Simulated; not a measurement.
# GeSe (model cell, started as NiAs type): from the cell to its phonons

Aim: the vibrations of GeSe (model cell, started as NiAs type), their spectra, and whether the structure is stable.

Program: an electronic-structure code. Level of theory: DFT PBEsol, scalar-relativistic, plane waves, PAW; PAW set soft_1. Results are calculated unless marked as measured.

The structure was built from a prototype and need not be the compound's stable phase.

## Step 1: The structure

It takes space group P6_3/mmc (No. 194, hexagonal). Conventional cell: a = 3.951 Å, b = 3.951 Å, c = 6.321 Å, α = 90.00°, β = 90.00°, γ = 120.00°. Ge has 6 Se at 2.77 Å nearest. Nearest to Se lie 6 Ge at 2.77 Å. Farther neighbours and most contacts between anions are not listed.

## Step 2: Relaxation

The cell and atoms are relaxed, since residual forces and stress would shift the frequencies.

File input.yaml:

```yaml
crystal:
  lattice:
    - [3.95075, 0.0, 0.0]
    - [-1.97537, 3.42145, 0.0]
    - [0.0, 0.0, 6.3212]
  atoms:
    - { symbol: Ge, position: [0.0, 0.0, 0.0] }
    - { symbol: Ge, position: [0.0, 0.0, 0.5] }
    - { symbol: Se, position: [0.333333, 0.666667, 0.25] }
    - { symbol: Se, position: [0.666667, 0.333333, 0.75] }
kpoints:
  mp_grid: { grid: [12, 12, 8] }
hamiltonian:
  xc: pbesol
  pseudopotentials: { kind: paw, paw: { folder: soft_1 }, xc_functional: pbe }
scf:
  occupations: { method: gaussian, width: 0.1 }
output:
  forces: true
  stress: true
  eigenvalues: true
relax:
  adjacent_minimum: "off"
  f_tol: 0.005
  max_steps: 80
  cell: { stress_tol: 0.05 }
```

Launch:

```sh
> dft run input.yaml --threads 4 --pin off --max-ram 10240MiB --backend cpu --events-out ev --progress --plain --runs-dir out
```

Numbers of over 12 decimals in the logs are rounded to 6 here.

What it wrote:

```text
Warning: the atoms were moved onto the symmetric positions of the space group found under crystal.symmetry.tolerance 1.0e-5 (fractional; no operation is sought that the atoms, as they stand in a round, miss by more than twice it, and no atom is moved by as much as it), and the run uses the moved positions. Before a round's move an operation carried an atom to 3.95e-6 Å from where it should land, the largest such dist [...]
Engine: dft, aarch64-unknown-linux-gnu
Pseudopotentials: kind: paw
Pseudopotential: Ge, paw, valence charge 14, recommended cutoff 420 eV (normal), soft_1/Ge.paw
Pseudopotential: Se, paw, valence charge 16, recommended cutoff 420 eV (normal), soft_1/Se.paw
Functional definition: PBEsol
  exchange = pbesol_x
  correlation = pbesol_c
Crystal: 4 atoms, lattice volume = 85.446 Å³
Basis set: ecut = 420 eV, 1713 PW (Γ), exchange–correlation on 54×54×90 points (8 copies of the dense FFT grid, shifted against one another)
Bands: 36, of which v1, the nominal top of the filled ones, is band 30 counted from 1 (29 counted from 0)
Symmetry: 24 space group operations
Space group: P63/mmc (ITA 194), of the structure as read, at distance tolerance 4.4e-5 Å
k-points: 95 of 1152
Non-local potential: Ge, projectors of the file, l = 0: 2, l = 1: 2, l = 2: 3, l = 3: 1
Non-local potential: Se, projectors of the file, l = 0: 2, l = 1: 2, l = 2: 3, l = 3: 1
PAW form: soft (Blöchl's): semilocal exchange-correlation on the pseudo side does not see the compensation charge
PAW frozen core: Ge, regenerated for the run's functional, and the local potential with it (the file was generated under x = pbe(κ = 0.804, μ = 0.219515), c = pbe(β = 0.066725))
PAW frozen core: Se, regenerated for the run's functional, and the local potential with it (the file was generated under x = pbe(κ = 0.804, μ = 0.219515), c = pbe(β = 0.066725))
PAW one-centre angular grid: Ge, 590 points (default); XC on 64 Gauss nodes
PAW one-centre angular grid: Se, 590 points (default); XC on 64 Gauss nodes
Initial density: superposition of atomic densities (chi_scale 0.1, normalization cell, long waves kept (reshape's long-wave potential 0.00 eV rms))
Initial wavefunctions: pseudopotential atomic-orbital guess
Functional: x = pbesol(κ = 0.804, μ = 0.123457), c = pbesol(β = 0.046)
SCF iter   1: F=—  HF=-19356.347027 eV  |F-HF|=—  |Δ(HF+E_count)|=         —  Δρ=3.03e-2  dr2=1.03e0  ethr=3.10e-3  ⟨swp⟩=5.8  Hψ=11819  notcnv=0
preconditioner: auto → Kerker (q_TF=auto, 2.572 Å⁻¹)  [metal: Δε(μ)=0.008 eV  Ē_g=9.226 eV  σ=0.100 eV  W_gap=0.05  n_scr=22 (ndim 8)  ℏωp=18.0 eV  f_vac=0.002  D(μ)=1.06/eV (n_scr^D=2)]
SCF iter   2: F=—  HF=-19356.081619 eV  |F-HF|=—  |Δ(HF+E_count)|=   2.65e-1  Δρ=1.60e-2  dr2=2.62e-1  ethr=1.72e-3  ⟨swp⟩=3.0  Hψ=6476  notcnv=0  defer=123
SCF iter   3: F=—  HF=-19355.989844 eV  |F-HF|=—  |Δ(HF+E_count)|=   9.18e-2  Δρ=5.41e-3  dr2=3.05e-2  ethr=4.37e-4  ⟨swp⟩=3.0  Hψ=6590  notcnv=0  defer=123
SCF iter   4: F=—  HF=-19355.979702 eV  |F-HF|=—  |Δ(HF+E_count)|=   1.01e-2  Δρ=2.04e-3  dr2=5.51e-3  ethr=5.08e-5  ⟨swp⟩=2.0  Hψ=5644  notcnv=0  defer=123
SCF iter   5: F=—  HF=-19355.979838 eV  |F-HF|=—  |Δ(HF+E_count)|=   1.36e-4  Δρ=6.93e-4  dr2=7.73e-4  ethr=9.19e-6  ⟨swp⟩=3.0  Hψ=6235  notcnv=0  defer=123
SCF iter   6: F=—  HF=-19355.979681 eV  |F-HF|=—  |Δ(HF+E_count)|=   1.57e-4  Δρ=3.53e-4  dr2=1.60e-4  ethr=1.29e-6  ⟨swp⟩=2.0  Hψ=6150  notcnv=0  defer=123
SCF iter   7: F=—  HF=-19355.979732 eV  |F-HF|=—  |Δ(HF+E_count)|=   5.10e-5  Δρ=9.06e-5  dr2=9.14e-6  ethr=2.67e-7  ⟨swp⟩=2.0  Hψ=5979  notcnv=0  defer=123
SCF iter   8: F=—  HF=-19355.979729 eV  |F-HF|=—  |Δ(HF+E_count)|=   3.15e-6  Δρ=2.43e-5  dr2=5.76e-7  ethr=1.52e-8  ⟨swp⟩=2.3  Hψ=5738  notcnv=0  defer=121
SCF iter   9: F=-19355.979729 eV  HF=-19355.979729 eV  |F-HF|=5.33e-9  |Δ(HF+E_count)|=   3.47e-7  Δρ=4.64e-6  dr2=2.80e-8  ethr=1.67e-10  ⟨swp⟩=8.7  Hψ=15941  notcnv=0
SCF 1 converged in 9 iterations: F = -19355.979729 eV  dr2 = 2.80e-8
  greatest PAW one-centre occupation: 1.000 electrons in one spin orbital (limit 2), on the Se atom at site 3 (counted from 0), in its partial waves of l = 2
relax step   1: F+E_penalty+E_count = -19355.97972913 eV  Δ(F+E_penalty+E_count) = +0.000e0 eV  max|allowed force component| = 1.561e-17 eV/Å  Δτ_max = 0.0000 Å  P = +2.913 GPa  Ω = 85.446 Å³  (9 SCF iters, dr2 threshold 1.00e-7 eV, accepted)
Crystal: 4 atoms, lattice volume = 89.939 Å³
Basis set: ecut = 420 eV, 1763 PW (Γ), exchange–correlation on 54×54×90 points (8 copies of the dense FFT grid, shifted against one another)
Initial density: handed on by an earlier stage of this run
Initial wavefunctions: those handed on with the density
iter 1 solved again at ethr=2.26e-5 eV; its pass at ethr=3.10e-3 eV (dr2=1.36e-2 eV) is discarded
SCF iter   1: F=—  HF=-19356.067120 eV  |F-HF|=—  |Δ(HF+E_count)|=         —  Δρ=2.63e-3  dr2=1.39e-2  ethr=2.26e-5  ⟨swp⟩=2.0  Hψ=18540  notcnv=0
preconditioner: auto → LDOS  [metal: Δε(μ)=0.023 eV  Ē_g=9.107 eV  σ=0.100 eV  W_gap=0.13  n_scr=22 (ndim 8)  ℏωp=17.5 eV  f_vac=0.024  D(μ)=0.76/eV (n_scr^D=2)  β→1.0]
SCF iter   2: F=—  HF=-19356.064628 eV  |F-HF|=—  |Δ(HF+E_count)|=   2.49e-3  Δρ=1.72e-3  dr2=5.19e-3  ethr=2.26e-5  ⟨swp⟩=2.1  Hψ=5413  notcnv=0
SCF iter   3: F=—  HF=-19356.062941 eV  |F-HF|=—  |Δ(HF+E_count)|=   1.69e-3  Δρ=2.26e-4  dr2=7.34e-5  ethr=8.65e-6  ⟨swp⟩=2.0  Hψ=5324  notcnv=0
SCF iter   4: F=—  HF=-19356.062885 eV  |F-HF|=—  |Δ(HF+E_count)|=   5.67e-5  Δρ=6.54e-5  dr2=2.58e-6  ethr=1.22e-7  ⟨swp⟩=2.0  Hψ=6276  notcnv=0
SCF iter   5: F=-19356.062882 eV  HF=-19356.062882 eV  |F-HF|=5.83e-8  |Δ(HF+E_count)|=   2.35e-6  Δρ=1.51e-5  dr2=1.56e-7  ethr=6.67e-10  ⟨swp⟩=7.0  Hψ=17007  notcnv=0
SCF 2 converged in 5 iterations: F = -19356.062882 eV  dr2 = 1.56e-7
relax step   2: F+E_penalty+E_count = -19356.06288240 eV  Δ(F+E_penalty+E_count) = -8.315e-2 eV  max|allowed force component| = 3.123e-17 eV/Å  Δτ_max = 0.0000 Å  P = -0.783 GPa  Ω = 89.939 Å³  energy of the carried Pulay correction = -5.953e-4 eV  (5 SCF iters, dr2 threshold 4.00e-7 eV, accepted)
Crystal: 4 atoms, lattice volume = 88.741 Å³
Basis set: ecut = 420 eV, 1751 PW (Γ), exchange–correlation on 54×54×90 points (8 copies of the dense FFT grid, shifted against one another)
iter 1 solved again at ethr=2.24e-6 eV; its pass at ethr=3.10e-3 eV (dr2=1.35e-3 eV) is discarded
SCF iter   1: F=—  HF=-19356.095496 eV  |F-HF|=—  |Δ(HF+E_count)|=         —  Δρ=1.23e-3  dr2=1.39e-3  ethr=2.24e-6  ⟨swp⟩=3.0  Hψ=21008  notcnv=0
preconditioner: auto → LDOS  [metal: Δε(μ)=0.040 eV  Ē_g=9.131 eV  σ=0.100 eV  W_gap=0.21  n_scr=22 (ndim 8)  ℏωp=17.6 eV  f_vac=0.013  D(μ)=0.92/eV (n_scr^D=2)  β→1.0]
SCF iter   2: F=—  HF=-19356.095306 eV  |F-HF|=—  |Δ(HF+E_count)|=   1.90e-4  Δρ=4.35e-4  dr2=2.83e-4  ethr=2.24e-6  ⟨swp⟩=2.0  Hψ=4626  notcnv=0
SCF iter   3: F=—  HF=-19356.095226 eV  |F-HF|=—  |Δ(HF+E_count)|=   8.00e-5  Δρ=1.07e-4  dr2=1.74e-5  ethr=4.72e-7  ⟨swp⟩=2.0  Hψ=6274  notcnv=0
SCF iter   4: F=-19356.095217 eV  HF=-19356.095217 eV  |F-HF|=1.06e-7  |Δ(HF+E_count)|=   8.87e-6  Δρ=2.45e-5  dr2=3.22e-7  ethr=6.67e-10  ⟨swp⟩=6.0  Hψ=21287  notcnv=0
SCF 3 converged in 4 iterations: F = -19356.095217 eV  dr2 = 3.22e-7
relax step   3: F+E_penalty+E_count = -19356.09521658 eV  Δ(F+E_penalty+E_count) = -3.233e-2 eV  max|allowed force component| = 1.619e-17 eV/Å  Δτ_max = 0.0000 Å  P = -0.448 GPa  Ω = 88.741 Å³  energy of the carried Pulay correction = -4.448e-4 eV  (4 SCF iters, dr2 threshold 4.00e-7 eV, accepted)
[...]
relax step   4: F+E_penalty+E_count = -19356.09895916 eV  Δ(F+E_penalty+E_count) = -3.743e-3 eV  max|allowed force component| = 4.337e-17 eV/Å  Δτ_max = 0.0000 Å  P = -0.077 GPa  Ω = 87.777 Å³  energy of the carried Pulay correction = -3.205e-4 eV  (4 SCF iters, dr2 threshold 4.00e-7 eV, accepted)
[...]
relax step   5: F+E_penalty+E_count = -19356.09900197 eV  Δ(F+E_penalty+E_count) = -4.281e-5 eV  max|allowed force component| = 3.007e-17 eV/Å  Δτ_max = 0.0000 Å  P = +0.013 GPa  Ω = 87.665 Å³  energy of the carried Pulay correction = -3.056e-4 eV  (4 SCF iters, dr2 threshold 3.06e-8 eV, accepted)
[...]
relax step   6: F+E_penalty+E_count = -19356.09967401 eV  Δ(F+E_penalty+E_count) = -6.720e-4 eV  max|allowed force component| = 1.099e-17 eV/Å  Δτ_max = 0.0000 Å  P = +0.024 GPa  Ω = 87.665 Å³  stress off target by 5.26e-2 GPa  SCF on the basis re-selected at this cell (its energy is not comparable with the rows above)  (7 SCF iters)
[...]
relax step   7: F+E_penalty+E_count = -19356.09968012 eV  Δ(F+E_penalty+E_count) = -6.110e-6 eV  max|allowed force component| = 3.643e-17 eV/Å  Δτ_max = 0.0000 Å  P = +0.001 GPa  Ω = 87.678 Å³  energy of the carried Pulay correction = -2.067e-6 eV  (4 SCF iters, dr2 threshold 6.91e-9 eV, accepted)
iter 1 solved again at ethr=4.31e-8 eV; its pass at ethr=3.10e-3 eV (dr2=2.59e-5 eV) is discarded
SCF iter   1: F=—  HF=-19356.099667 eV  |F-HF|=—  |Δ(HF+E_count)|=         —  Δρ=5.65e-7  dr2=1.59e-10  ethr=4.31e-8  ⟨swp⟩=2.9  Hψ=21056  notcnv=0
eigensolver tolerance schedule: the retry pair's looser diagonalisation over-reported the residual by 162195.11 of it (diagonalisation noise at an unbounded share of the residual, at the tolerance the schedule requests for it); recorded, not acted on — ethr = c·dr2/N_el stays at c = 1.0e-1
SCF iter   2: F=—  HF=-19356.099683 eV  |F-HF|=—  |Δ(HF+E_count)|=   1.63e-5  Δρ=3.70e-7  dr2=1.29e-10  ethr=1.00e-12  ⟨swp⟩=3.0  Hψ=7287  notcnv=0
SCF iter   3: F=-19356.099683 eV  HF=-19356.099683 eV  |F-HF|=1.09e-11  |Δ(HF+E_count)|=  7.28e-11  Δρ=1.02e-7  dr2=5.06e-12  ethr=1.00e-12  ⟨swp⟩=3.1  Hψ=14093  notcnv=0
SCF 8 converged in 3 iterations: F = -19356.099683 eV  dr2 = 5.06e-12
relax step   8: F+E_penalty+E_count = -19356.09968313 eV  Δ(F+E_penalty+E_count) = -3.008e-6 eV  max|allowed force component| = 4.626e-17 eV/Å  Δτ_max = 0.0000 Å  P = +0.001 GPa  Ω = 87.678 Å³  stress off target by 9.36e-4 GPa  SCF on the basis re-selected at this cell (its energy is not comparable with the rows above)  (3 SCF iters)
basis re-selected at this cell: Δ(F+E_penalty+E_count) = -3.008e-6 eV, ΔP = -0.000 GPa vs the last step (what re-selecting the basis moved, of the pressure what is left beyond the Pulay correction that the steps carried, after the strain that the cell walked since its last selection, with what the two solves' SCF thresholds leave and, on support functions, any second-order correction that the steps lacked; it is no m [...]
SCF converged after 3 iterations
Free energy (F): -19356.099683 eV
Harris-Foulkes:  -19356.099683 eV  (|F-HF|=1.09e-11)
Internal energy: -19356.095264 eV  (E = F + TS)
E sigma→0 (E₀):  -19356.097473 eV
Entropy (-TS):   -0.004419 eV (-1.105 meV/atom)
Fermi energy:    9.551252 eV
--- Per-component energies (eV) ---
  E_band       = -1022.831648
  E_kinetic    = 403.479029
  E_local      = -9090.601040  (includes V_loc(G=0)·N_el)
  E_nonlocal   = -278.369595
  E_hartree    = 4594.958730
  E_xc         = -312.708023
  E_vxc        = -312.058148  (∫ρ·V_xc dr)
  E_paw        = -8102.448312  (= ΣΔE_a)
  E_vpaw       = -935.198587  (= ΣTr[D̂ρ^β])
  E_aug_tail   = -0.000755  (compensation charges beyond the density's cutoff)
  E_ewald      = -6574.258077
  E_core_change = 3.852779  (= ΣΔE_core)
  E_smearing   = -0.004419  (= −TS)
  E_closure    = -0.000000  (closes the sum)
  Σ components = -19356.099683   (vs F -19356.099683, Δ=0.00e0)
--- Forces (eV/Å), atoms counted from 1 ---
  atom   1  Ge    -0.00000000     0.00000000    -0.00000000
  atom   2  Ge    -0.00000000     0.00000000     0.00000000
  atom   3  Se     0.00000000     0.00000000    -0.00000000
  atom   4  Se    -0.00000000    -0.00000000     0.00000000
  max |Σ_I F_I| component: 4.63e-18 eV/Å
--- Stress (GPa, compression-positive) ---
        0.000936      -0.000000       0.000000
       -0.000000       0.000936       0.000000
        0.000000       0.000000       0.000674
  P = ⅓ Tr σ = 0.0008 GPa (0.008 kbar)
--- Band table (eV; the first three rows and the last of 95) ---
  k-point 0: bands = [... 26 lower, 7.3760, 7.7766, 7.7766, 9.5417, 10.6740, 11.7265, 11.7265, 12.1650, ... 2 higher]
  k-point 1: bands = [... 26 lower, 7.3924, 7.7633, 7.7633, 9.3553, 10.8705, 11.7137, 11.7137, 12.1178, ... 2 higher]
  k-point 2: bands = [... 26 lower, 7.4388, 7.7243, 7.7243, 8.9712, 11.2850, 11.6927, 11.6927, 12.0005, ... 2 higher]
  k-point 94: bands = [... 26 lower, 6.8312, 6.8312, 6.8726, 6.8726, 9.2144, 9.2144, 13.4733, 13.4733, ... 2 higher]
--- Relaxed structure (6 steps of the walk, 6 accepted, 2 SCFs on fresh bases) ---
  F+E_penalty+E_count = -19356.09968313 eV   max|allowed force component| = 4.626e-17 eV/Å   (the final SCF, on the basis selected at the relaxed cell)
  cell:  # Å, volume = 87.6782 Å³
    - [3.831803, -2.799838271997817e-6, 0]
    - [-1.915899, 3.318440, 0]
    - [0, 0, 6.895324]
  atoms:
    - { symbol: Ge, position: [0, 0, 0] }
    - { symbol: Ge, position: [0, 0, 0.5] }
    - { symbol: Se, position: [0.333333, 0.666667, 0.25] }
    - { symbol: Se, position: [0.666667, 0.333333, 0.75] }
```

Elapsed: 32 s, on 4 threads of Arm Neoverse V1, shared host; peak memory 0.57 GiB; 2.1 min of CPU time.

The steps of the relaxation:

```tsv
step	energy less that of the first step (eV)	largest force component (eV/Å)	pressure (GPa)	volume (Å³)
1	0.0000	0.0000	2.91	85.45
2	-0.0832	0.0000	-0.78	89.94
3	-0.1155	0.0000	-0.45	88.74
4	-0.1192	0.0000	-0.08	87.78
5	-0.1193	0.0000	0.01	87.66
6*	-0.1199	0.0000	0.02	87.66
7	-0.1200	0.0000	0.00	87.68
8*	-0.1200	0.0000	0.00	87.68
```

Relaxation steps marked * repeat the geometry before them on a plane-wave basis chosen anew for their cell, so energy and pressure can jump there.

Forces are held to the 24 operations that the run works with; a distortion that breaks them can't arise in this run.

```tsv
conventional cell, symmetrised	before	after	change
a (Å)	3.951	3.832	-3.0 %
b (Å)	3.951	3.832	-3.0 %
c (Å)	6.321	6.895	+9.1 %
volume (Å³/atom)	21.36	21.92	+2.6 %
```

Numbers from this step:

- pressure: 8.49e-4 GPa
- volume per atom: 21.92 Å³
- gap on the k-mesh: 0 eV

In this step the volume went from 21.36 to 21.92 Å³/atom.

## Step 3: Relaxing to small forces for the phonons

Phonons need a cell at rest on their own settings, so the relaxation is repeated with tight tolerances on forces and stress on the k mesh and occupations of the first response run.

input.yaml, the sections that differ from step 2:

```yaml
crystal:
  lattice:
    - [3.8318025863, -2.7998e-06, 0.0]
    - [-1.9158988684, 3.3184397819, 0.0]
    - [0.0, 0.0, 6.8953235149]
  atoms:
    - { symbol: Ge, position: [0.0, 0.0, 0.0] }
    - { symbol: Ge, position: [0.0, 0.0, 0.5] }
    - { symbol: Se, position: [0.3333333333, 0.6666666667, 0.25] }
    - { symbol: Se, position: [0.6666666667, 0.3333333333, 0.75] }
scf:
  occupations: { method: methfessel_paxton, width: 0.2 }
relax:
  adjacent_minimum: "off"
  f_tol: 0.001
  max_steps: 60
  cell: { stress_tol: 0.01 }
# kpoints, hamiltonian, output: as in step 2
```

What it wrote:

```text
[...]
Crystal: 4 atoms, lattice volume = 87.678 Å³
Basis set: ecut = 420 eV, 1703 PW (Γ), exchange–correlation on 54×54×96 points (8 copies of the dense FFT grid, shifted against one another)
Bands: 36, of which v1, the nominal top of the filled ones, is band 30 counted from 1 (29 counted from 0)
Symmetry: 24 space group operations
[...]
k-points: 95 of 1152
[...]
--- Relaxed structure (3 steps of the walk, 3 accepted, 1 SCFs on fresh bases) ---
[...]
cell:  # Å, volume = 87.7182 Å³
    - [3.833426, -2.8010165709339323e-6, 0.0]
    - [-1.916711, 3.319846, 0.0]
    - [0.0, 0.0, 6.892626]
  atoms:
    - { symbol: Ge, position: [0, 0, 0.0] }
    - { symbol: Ge, position: [0, 0, 0.500000] }
    - { symbol: Se, position: [0.333333, 0.666667, 0.250000] }
    - { symbol: Se, position: [0.666667, 0.333333, 0.750000] }
[key lines of the parts left out:]
SCF converged after 6 iterations
Free energy (F): -19356.097993 eV
Fermi energy:    9.555681 eV
P = ⅓ Tr σ = 0.0022 GPa (0.022 kbar)
```

Elapsed: 16 s, on 4 threads; peak memory 0.57 GiB.

Little changed from the start: no atom moved by 0.005 Å and no cell edge by 0.1 %.

Numbers from this step:

| Quantity | Value |
| --- | --- |
| pressure | 0.002189 GPa |
| volume per atom | 21.93 Å³ |

The forces vanish by symmetry and the pressure is 0.002 GPa, within the tolerances set. The cell now holds 21.93 Å³/atom.

(Continued in part 2 of 2.)

[Logs are printed without paths, hosts, clocks, repeated set-up lines and the standing remarks that a program may print on its own settings, such as how far it seeks lower states.]

[Hosts, paths, dates, database ids (printed as entryN), source tags and the programs' standing remarks are cut or masked in the printed files.]
